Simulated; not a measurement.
# InTe (GaSe-type monolayer): band gap by G0W0 on PBE, part 2 of 2

Wanted: the gap of InTe (GaSe-type monolayer) with a many-body correction, and the time that it takes.

PBE, then G0W0 on it, plane waves, PAW. Known limits of the many-body steps: finite bands, screening cutoff and k mesh; no spin-orbit coupling in G0W0; d shells not analysed; screening cutoff under 40 eV in some runs.

So far. Step 2 (Relaxing the structure): The program's warnings for this run: band table not solved further. Step 3 (Bands along the symmetry lines): Over mesh and path the gap is 1.325 eV, from k = (0.067, 0.067, 0.000) to k = Γ. The least direct gap found is 1.379 eV, at k = Γ. On the 6×6×1 mesh alone the same run gives 1.356 eV, so that mesh misses an edge of PBE: 1.356 − 1.325 = +0.031 eV.

In doubt: masses and optical values from hybrid runs of this build are listed as unsure (in some of the runs), which bears on the screening that GW takes from such a start.

### 4. One-shot GW

G0W0 replaces the xc potential by a self-energy built once from the orbitals of the start. Levels are corrected in the window of bands that the input names, at points of the mesh.

This step: G0W0 on PBE, plane waves, PAW; PAW set soft_1.

Contents of input.yaml:

```yaml
crystal:
  lattice:
    - [4.387624837, 0.0, 0.0]
    - [-2.1938124185, 3.7997945711, 0.0]
    - [0.0, 0.0, 34.4]
  atoms:
    - { symbol: In, position: [0.3333333333, 0.6666666667, 0.541019175] }
    - { symbol: In, position: [0.3333333333, 0.6666666667, 0.458980825] }
    - { symbol: Te, position: [0.6666666667, 0.3333333333, 0.5811509053] }
    - { symbol: Te, position: [0.6666666667, 0.3333333333, 0.4188490947] }
  periodic: [true, true, false]
kpoints:
  mp_grid: { grid: [6, 6, 1] }
hamiltonian:
  xc: pbe
  pseudopotentials: { kind: paw, paw: { folder: soft_1 } }
scf:
  occupations: { method: fixed }
  convergence: { dr2_threshold: 1.0e-10 }
gw:
  n_empty_bands: 1502
  ecut_chi: 110.0
  qp_bands: [v2, c2]
  qp_kpoints: band_edges
  screening: { model: contour_deformation }
```

Launch:

```sh
dft run input.yaml --threads 3 --pin off --max-ram 92160MiB --backend cuda --events-out ev --progress --plain --runs-dir out --devices 1 --max-vram 13GiB
```

Numbers of over 12 decimals in the logs are rounded to 6 here.

The log of the run:

```text
GPUs: using 1 of 1 available (devices: 1).
[...]
GPU FFT provider: cuFFT
GPU libraries: cuBLAS 13.8.2, cuFFT 12.4.0, cuSOLVER 12.3.4
Crystal: 4 atoms, lattice volume = 573.519 Å³
Basis set: ecut = 420 eV, 11293 PW (Γ)
Bands: 35, of which v1, the nominal top of the filled ones, is band 29 counted from 1 (28 counted from 0)
Symmetry: 12 space group operations
[...]
k-points: 7 of 36 (time reversal used)
[...]
GPU buffer pool allocated for 216000 grid points (all kernels)
[...]
SCF iter  12: F=-25157.290211 eV  HF=-25157.290211 eV  |F-HF|=9.82e-11  |Δ(HF+E_count)|=  7.28e-11  Δρ=4.59e-8  dr2=1.09e-11  ethr=1.00e-12  ⟨swp⟩=23.1  Hψ=1453  notcnv=0
SCF 1 converged in 12 iterations: F = -25157.290211 eV  dr2 = 1.09e-11
[...]
the band table was solved once the SCF had ended and its energy, with any forces and stress, was formed, with the checks that follow a solve (1355 applications of the Hamiltonian). They found nothing against the state; the energy, forces and stress were not computed again (output.eigenvalues in the input reference)
[...]
G₀W₀ screening: q 1/7
[... further progress lines ...]
SCF converged after 12 iterations
Free energy (F): -25157.290211 eV
[...]
Internal energy: -25157.290211 eV  (E = F + TS)
E sigma→0 (E₀):  -25157.290211 eV
Fermi energy:    -5.433540 eV
[...]
--- Band table (eV; the first three rows and the last of 7) ---
  k-point 0: bands = [... 25 lower, -5.8436, -5.7345, -5.7345, -5.4569, -4.0775, -3.1982, -1.6681 (-1.6681°), -1.6681 (-1.6681°), ... 2 higher]
  k-point 1: bands = [... 25 lower, -6.7291, -6.1620, -6.0152, -5.4335, -3.2798, -2.7545, -1.7344, -1.3534 (-1.3534°), ... 2 higher]
  k-point 2: bands = [... 25 lower, -6.9599, -6.6648, -6.4718, -5.9039, -3.5349, -3.2812, -1.4542, -1.3724, ... 2 higher]
  k-point 6: bands = [... 25 lower, -7.9627, -7.0149, -6.7006, -6.5221, -3.1262, -3.0667, -1.5542, -0.9351, ... 2 higher]
  ° read free of the cell's end (the report's vacuum.weakly_bound_levels)
--- G₀W₀: contour deformation, 7 samples at zero and on the imaginary axis and 2 off it, 36 q-points, 1502 empty bands' worth ---
  eigenvalues of the whole cell's RPA ε∞ on this k-mesh (on a slab, of 1 + 4πα/V) = 1.2213, 3.2814, 3.2814; static W/v taken at q = 0 is 0.492017
  gw.qp_kpoints: band_edges: 7 of 7 stored k-points solved, in 1 pass; an edge of the gap read off the rows below is read off those points alone
    ik  band        ε_KS         Σx   Σc(E_QP)       V_xc       Z   E_QP_lin       E_QP  E_QP is
     0    28     -5.7345   -16.0323     1.0144   -14.3066  0.7286    -6.4639    -6.4458  root
     0    29     -5.4569   -13.9961     0.8131   -12.4408  0.7331    -6.2184    -6.1991  root
     0    30     -4.0775    -9.7469    -2.9826   -12.9852  0.7578    -3.8203    -3.8217  root
     0    31     -3.1982    -8.1379    -3.4771   -11.9053  0.7607    -2.9053    -2.9079  root
     1    28     -6.0152   -15.8199     1.1176   -13.9766  0.7252    -6.7612    -6.7409  root
     1    29     -5.4335   -14.3035     0.8282   -12.7270  0.7337    -6.2013    -6.1819  root
     1    30     -3.2798   -10.2823    -3.2517   -13.8503  0.7455    -2.9607    -2.9635  root
     1    31     -2.7545    -7.1726    -3.5063   -10.9307  0.7550    -2.5007    -2.5028  root
     2    28     -6.4718   -15.5982     1.3145   -13.5375  0.7181    -7.2422    -7.2180  root
     2    29     -5.9039   -14.3177     0.9490   -12.6131  0.7282    -6.6813    -6.6595  root
     2    30     -3.5349    -9.5615    -3.2346   -13.0909  0.7487    -3.2378    -3.2401  root
     2    31     -3.2812    -6.7908    -3.2237   -10.1819  0.7600    -3.1130    -3.1137  root
     3    28     -6.6657   -15.5276     1.3998   -13.3750  0.7148    -7.4445    -7.4185  root
     3    29     -6.4388   -13.9298     1.1575   -11.9970  0.7204    -7.2416    -7.2141  root
     3    30     -3.8913    -9.3862    -3.1015   -12.7556  0.7527    -3.6216    -3.6234  root
     3    31     -3.3155    -7.0206    -3.2193   -10.3991  0.7581    -3.1556    -3.1563  root
     4    28     -6.7095   -15.2227     1.3586   -13.1200  0.7138    -7.4806    -7.4536  root
     4    29     -5.6463   -14.5267     0.8988   -12.8760  0.7311    -6.4185    -6.3981  root
     4    30     -2.9782   -10.4888    -3.4386   -14.2806  0.7375    -2.6212    -2.6250  root
     4    31     -2.5407    -7.1324    -3.3778   -10.7038  0.7491    -2.3460    -2.3471  root
     5    28     -6.6640   -15.0476     1.6325   -12.6516  0.6963    -7.4559    -7.4276  root
     5    29     -6.2682   -14.2293     1.0955   -12.3638  0.7239    -7.0632    -7.0382  root
     5    30     -3.2849    -9.8637    -3.3181   -13.5017  0.7448    -2.9622    -2.9651  root
     5    31     -2.8128    -6.9343    -3.2602   -10.3447  0.7517    -2.6620    -2.6627  root
     6    28     -6.7006   -13.9420     1.1295   -12.0313  0.7255    -7.5076    -7.4818  root
     6    29     -6.5221   -15.1518     1.6048   -12.7840  0.7003    -7.3176    -7.2850  root
     6    30     -3.1262    -9.7591    -3.4315   -13.5296  0.7439    -2.7839    -2.7873  root
     6    31     -3.0667    -6.1339    -3.1695    -9.4206  0.7579    -2.9491    -2.9495  root
```

It took 91 s on 1 × NVIDIA H100 80GB HBM3 (shared by 6 runs) with 3 threads of AMD EPYC 7R13 (Zen 3), shared host; peak memory 6.1 GiB.

This step gave:

```
bands summed                                    : 1531
plane waves in the screening matrix             : 1523
q-points in the mesh                            : 36
G0W0 gap over the corrected points              : 2.360 eV
k of the valence top                            : 0, 0.1667, 0
k of the conduction bottom                      : 0, 0, 0
starting gap on the mesh                        : 1.356 eV
Z at the valence top                            : 0.7337
Z at the conduction bottom                      : 0.7578
least direct G0W0 gap over the corrected points : 2.377 eV
```

Over all 7 irreducible mesh points the G0W0 gap is 2.360 eV, from k = (0.000, 0.167, 0.000) to k = Γ. The PBE gap of this run on the mesh is 1.356 eV. The two states that bound the G0W0 gap lie that far apart at the start, so the correction of the gap is 2.360 − 1.356 = +1.004 eV.

Labels follow the order of the start: v1 is the top filled band, c1 the lowest empty one; levels that stay degenerate share a row, the window can cut a multiplet, doubted levels are not marked in this list, bands outside the window were not corrected, and the list may be a part of the corrected levels. Levels before and after the correction, in eV, zero at the valence-band top of each column:

```csv
,conduction bottom,valence top
Kohn-Sham,1.36,0.00
G0W0,2.36,0.00
```

```csv
,level,occupation,energy (eV)
Kohn-Sham,Γ v2,2,-0.301
Kohn-Sham,Γ v1,2,-0.023
Kohn-Sham,Γ c1,0,1.356
Kohn-Sham,Γ c2,0,2.235
Kohn-Sham,(0 0.167 0) v2,2,-0.582
Kohn-Sham,(0 0.167 0) v1,2,0.000
Kohn-Sham,(0 0.167 0) c1,0,2.154
Kohn-Sham,(0 0.167 0) c2,0,2.679
G0W0,Γ v2,2,-0.264
G0W0,Γ v1,2,-0.017
G0W0,Γ c1,0,2.360
G0W0,Γ c2,0,3.274
G0W0,(0 0.167 0) v2,2,-0.559
G0W0,(0 0.167 0) v1,2,0.000
G0W0,(0 0.167 0) c1,0,3.218
G0W0,(0 0.167 0) c2,0,3.679
```

The parts of the quasiparticle energy for the two states that bound the G0W0 gap, in eV on the run's own scale (QP = start + Σx + Σc − Vxc, with Σc at the quasiparticle energy):

```csv
edge,k,band,start,Σx,Σc,Vxc,Z,QP
valence top,"(0.000, 0.167, 0.000)",29,−5.434,−14.303,0.828,−12.727,0.734,−6.182
conduction bottom,Γ,30,−4.077,−9.747,−2.983,−12.985,0.758,−3.822
```

### 5. Spin-orbit coupling

This run has two-component orbitals with spin-orbit coupling.

This step: DFT, PBE with spin-orbit coupling, plane waves, PAW; PAW set soft_1.

Contents of input.yaml:

```yaml
crystal:
  lattice:
    - [4.387624837, 0.0, 0.0]
    - [-2.1938124185, 3.7997945711, 0.0]
    - [0.0, 0.0, 34.4]
  atoms:
    - { symbol: In, position: [0.3333333333, 0.6666666667, 0.541019175] }
    - { symbol: In, position: [0.3333333333, 0.6666666667, 0.458980825] }
    - { symbol: Te, position: [0.6666666667, 0.3333333333, 0.5811509053] }
    - { symbol: Te, position: [0.6666666667, 0.3333333333, 0.4188490947] }
  periodic: [true, true, false]
kpoints:
  mp_grid: { grid: [6, 6, 1] }
  band_path:
    path:
      - [0, 0, 0]
      - [0.5, 0, 0]
      - [0.3333333333333, 0.3333333333333, 0]
      - [0, 0, 0]
    npoints: 10
hamiltonian:
  xc: pbe
  pseudopotentials: { kind: paw_fr, paw: { folder: soft_1 } }
scf:
  occupations: { method: fixed }
  n_extra_bands: 10
magnetization:
  noncollinear: true
  spin_orbit: true
output:
  eigenvalues: true
  forces: true
  stress: true
```

The log of the run:

```text
[...]
GPUs: using 1 of 1 available (devices: 1).
[...]
non-collinear run that drives no moment, with spin-orbit: no starting moment large enough to seed its density (crystal.atoms[].spin), no starting occupations that ask for one, no magnetisation constraint and no magnetic field, so the semilocal B_xc is pinned to zero
[...]
GPU FFT provider: cuFFT
GPU libraries: cuBLAS 13.8.2, cuFFT 12.4.0, cuSOLVER 12.3.4
Crystal: 4 atoms, lattice volume = 573.519 Å³
Basis set: ecut = 420 eV, 11293 PW (Γ), exchange–correlation on 60×60×480 points (8 copies of the dense FFT grid, shifted against one another)
Bands: 68, of which v1, the nominal top of the filled ones, is band 58 counted from 1 (57 counted from 0)
Symmetry: 12 space group operations + 12 with time reversal
[...]
k-points: 7 of 36 (time reversal used)
Projection manifold: j_resolved (fully-relativistic pseudo-atomic orbitals)
[...]
GPU buffer pool allocated for 216000 grid points (all kernels)
[...]
SCF iter   1: F=—  HF=-25166.728633 eV  |F-HF|=—  |Δ(HF+E_count)|=         —  Δρ=1.02e-2  dr2=9.19e-1  dr2_m=0.00e0 (ungated)  ethr=1.59e-3  |M|=0.00e0 ∫|m|=0.00e0 μB  |m|>n=0.0e0 m-floor=0.0e0 τ_xc=0.0e0  β_m=0.30  ⟨swp⟩=1.3  Hψ=2735  notcnv=0  defer=42
[...]
spin=Noncollinear: Resta preconditioning applied to the charge; magnetization (m_x, m_y, m_z) channels mix plain (no charge-response kernel on spin).
SCF iter   2: F=—  HF=-25166.579781 eV  |F-HF|=—  |Δ(HF+E_count)|=   1.49e-1  Δρ=6.94e-3  dr2=2.96e-1  dr2_m=0.00e0 (ungated)  ethr=1.58e-3  |M|=0.00e0 ∫|m|=0.00e0 μB  |m|>n=0.0e0 m-floor=0.0e0 τ_xc=0.0e0  β_m=0.46  ⟨swp⟩=2.6  Hψ=692  notcnv=0  defer=42
[...]
SCF iter   9: F=-25166.559785 eV  HF=-25166.559785 eV  |F-HF|=1.49e-9  |Δ(HF+E_count)|=   1.01e-7  Δρ=1.27e-6  dr2=9.64e-9  dr2_m=0.00e0 (ungated)  ethr=1.72e-10  |M|=0.00e0 ∫|m|=0.00e0 μB  |m|>n=0.0e0 m-floor=0.0e0 τ_xc=0.0e0  ⟨swp⟩=25.3  Hψ=3585  notcnv=0
SCF 1 converged in 9 iterations: F = -25166.559785 eV  dr2 = 9.64e-9
[...]
SCF converged after 9 iterations
Magnetization: |M| = 0.0000 μB,  M = (+0.0000, +0.0000, +0.0000) μB
Absolute magnetization: 0.0000 μB (∫|m|)
  site 0: m = (+0.0000, +0.0000, +0.0000) μB, |m| = 0.0000 μB  (R = 1.16 Å)
  site 1: m = (+0.0000, +0.0000, +0.0000) μB, |m| = 0.0000 μB  (R = 1.16 Å)
  site 2: m = (+0.0000, +0.0000, +0.0000) μB, |m| = 0.0000 μB  (R = 1.19 Å)
  site 3: m = (+0.0000, +0.0000, +0.0000) μB, |m| = 0.0000 μB  (R = 1.19 Å)
Free energy (F): -25166.559785 eV
[...]
Internal energy: -25166.559785 eV  (E = F + TS)
E sigma→0 (E₀):  -25166.559785 eV
Fermi energy:    -5.277368 eV
[...]
--- Forces (eV/Å), atoms counted from 1 ---
  atom   1  In     0.00000000    -0.00000000    -0.00433729
  atom   2  In     0.00000000    -0.00000000     0.00433729
  atom   3  Te     0.00000000     0.00000000     0.00680996
  atom   4  Te     0.00000000     0.00000000    -0.00680996
  max |Σ_I F_I| component: 7.86e-17 eV/Å
--- 2D stress c σ (N/m, compression-positive) ---
        0.040028       0.000000       0.000000
        0.000000       0.040028       0.000000
        0.000000       0.000000       0.000000
  P = ½ c Tr σ = 0.0400 N/m
--- Band table (eV; the first three rows and the last of 7) ---
  k-point 0: bands = [... 54 lower, -5.4360, -5.4360, -5.2774, -5.2774, -4.0498, -4.0498, -3.1972, -3.1972, ... 6 higher]
  k-point 1: bands = [... 54 lower, -6.0006, -6.0006, -5.3429, -5.3429, -3.2627, -3.2627, -2.7549, -2.7549, ... 6 higher]
  k-point 2: bands = [... 54 lower, -6.4957, -6.4957, -5.8285, -5.8285, -3.5280, -3.5280, -3.2661, -3.2661, ... 6 higher]
  k-point 6: bands = [... 54 lower, -6.8973, -6.5861, -6.4777, -6.4708, -3.2757, -3.0782, -3.0335, -2.9725, ... 6 higher]
  ° read free of the cell's end (the report's vacuum.weakly_bound_levels)
```

The job ended after 15 s (1 × NVIDIA H100 80GB HBM3 (shared by 6 runs) with 3 threads; peak memory 1.9 GiB).

Numbers from this step:

```
filled bands                    : 58
gap                             : 1.222 eV
valence top at                  : k = (0.033, 0.033, 0.000)
conduction bottom at            : Γ
least direct gap                : 1.228 eV
cell height                     : 34.4 Å
thickness between outer atoms   : 5.583 Å
ionisation potential (top face) : 5.271 eV
electron affinity (top face)    : 4.050 eV
```

Over mesh and path the gap is 1.222 eV, from k = (0.033, 0.033, 0.000) to k = Γ. The least direct gap found is 1.228 eV, at k = Γ. On the 6×6×1 mesh alone the same run gives 1.228 eV, so that mesh misses an edge of PBE+SOC: 1.228 − 1.222 = +0.006 eV. PBE+SOC against PBE: 1.222 − 1.325 = −0.103 eV. Mesh, set of files and cutoff are the same, but the valence top lies at another k point, so this need not be the shift of one pair of states.

### 6. Side by side

Each gap is the least one over the points named; times are wall times on shared hosts, not benchmarks. A G0W0 time includes the run's own self-consistent start. Rows marked * are further runs, not shown as steps, whose inputs differ from the G0W0 step on the same start in the columns given; solver thresholds can differ too.

```csv
level,mesh,"files, cutoff","bands summed, screening",points,gap (eV),valence top,conduction bottom,least direct gap (eV),time
PBE,6×6×1,"soft_1 PAW, 420 eV",-,mesh and path,1.325,"(0.067, 0.067, 0.000)",Γ,1.379,13 s
PBE+SOC,6×6×1,"soft_1 PAW, 420 eV",-,mesh and path,1.222,"(0.033, 0.033, 0.000)",Γ,1.228,15 s
G0W0@PBE*,6×6×1,"soft_1 PAW, 420 eV","275, 33 eV",all 7 irreducible mesh points,2.387,"(0.000, 0.167, 0.000)",Γ,2.428,23 s
G0W0@PBE*,6×6×1,"soft_1 PAW, 420 eV","727, 66 eV",all 7 irreducible mesh points,2.381,"(0.000, 0.167, 0.000)",Γ,2.403,50 s
G0W0@PBE,6×6×1,"soft_1 PAW, 420 eV","1531, 110 eV",all 7 irreducible mesh points,2.360,"(0.000, 0.167, 0.000)",Γ,2.377,91 s
G0W0@PBE*,6×6×1,"soft_1 PAW, 420 eV","2789, 165 eV",all 7 irreducible mesh points,2.319,"(0.000, 0.167, 0.000)",Γ,2.335,6.3 min
G0W0@PBE*,9×9×1,"soft_1 PAW, 420 eV","727, 66 eV",10 of 12 irreducible mesh points,2.413,"(0.000, 0.111, 0.000)",Γ,2.467,2.9 min
G0W0@PBE*,3×3×1,"soft_1 PAW, 420 eV","727, 66 eV",2 of 3 irreducible mesh points,1.869,Γ,Γ,1.869,23 s
```

### 7. Outcome

```yaml
pbe_gap_over_mesh_and_path: 1.325 eV, from k = (0.067, 0.067, 0.000) to k = Γ
g0w0_pbe_gap_over_all_7_irreducible_mesh_points: 2.360 eV, from k = (0.000, 0.167, 0.000) to k = Γ
pbe_soc_gap_over_mesh_and_path: 1.222 eV
gw_settings: 6×6×1 mesh, 1502 empty bands, screening to 110 eV, PAW set soft_1 files
known_limits: finite bands, screening cutoff and k mesh; no spin-orbit coupling in G0W0; d shells not analysed; screening cutoff under 40 eV in some runs
```

What this shows: Over all 7 irreducible mesh points the G0W0 gap is 2.360 eV, from k = (0.000, 0.167, 0.000) to k = Γ. The PBE gap of this run on the mesh is 1.356 eV. The two states that bound the G0W0 gap lie that far apart at the start, so the correction of the gap is 2.360 − 1.356 = +1.004 eV. The valence state moves by −6.182 − (−5.434) = −0.748 eV and the conduction state by −3.822 − (−4.077) = +0.255 eV, on the run's own scale; with 275 bands the edge states move by −0.263 and +0.767 eV, so the split between the edges depends on the bands and cutoff. Over mesh and path, PBE puts the valence top at k = (0.067, 0.067, 0.000), where no G0W0 correction was computed. The G0W0 gap over the whole zone is therefore not known from this run; at its settings it can only be equal to or under the 2.360 eV found, and no correction is carried over from another point. For the start itself the gap is 1.325 eV over mesh and path and 1.356 eV on the mesh of the G0W0 run. From 275 bands and 33 eV to 2789 bands and 165 eV the gap moves by 2.319 − 2.387 = −0.068 eV (rung by rung 2.387, 2.381, 2.360, 2.319 eV); bands and screening cutoff rise together, so their parts are not told apart. A line in one over the bands through the two highest rungs gives 2.319 + (2.319 − 2.360) × 1531 / (2789 − 1531) = 2.269 eV, and through the pair below 2.360 + (2.360 − 2.381) × 727 / (1531 − 727) = 2.341 eV. The two differ by 0.072 eV, not under the 0.030 eV asked, so the law does not hold well over these rungs and the limit is not known. With the 9×9×1 mesh in place of the 6×6×1 mesh and all else as in the G0W0@PBE row with 727 bands, the gap differs by 2.413 − 2.381 = +0.032 eV, and that of the start by 1.327 − 1.356 = −0.029 eV; an edge lies at another k point, so this need not be the shift of one pair of states. With the 3×3×1 mesh in place of the 6×6×1 mesh and all else as in the G0W0@PBE row with 727 bands, the gap differs by 1.869 − 2.381 = −0.512 eV, and that of the start by 1.378 − 1.356 = +0.022 eV; an edge lies at another k point, so this need not be the shift of one pair of states. G0W0 on other starts in this series, not shown as steps and not all at these settings: 2.823 eV on HSE06 (6×6×1, soft_1 PAW, 727 bands, 66 eV). PBE+SOC against PBE: 1.222 − 1.325 = −0.103 eV. Mesh, set of files and cutoff are the same, but the valence top lies at another k point, so this need not be the shift of one pair of states. What spin-orbit coupling does to the G0W0 levels was not computed, so no sum with the G0W0 gap is formed. For the further run with 2789 bands on the 6×6×1 mesh, the program warns: eigensolver not converged; subspace factor gpu capped. The G0W0 runs are scalar-relativistic. One-shot GW is known to converge slowly in bands for compounds with shallow d shells. The cell holds In; the filling of the d shell and its place against the gap were not analysed here. G0W0 is shown with one set of atomic data (soft_1 PAW), so the error from the files is not known here. A screening cutoff under 40 eV is crude: G0W0@PBE with 275 bands at 33 eV.

[Paths, hosts, dates, memory and timing lines, banners, echoed tables and standing remarks are left out of the program output.]

[Logs are printed without paths, hosts, clocks, repeated set-up lines and the standing remarks that a program may print on its own settings, such as how far it seeks lower states.]

[Runs of the session that timed out or met a known fault of the program may be left out.]

[Cells called generated may have been cut or substituted from an entry of the Crystallography Open Database or the Materials Project.]

[Hosts, paths, dates, database ids (printed as entryN), source tags and the programs' standing remarks are cut or masked in the printed files.]
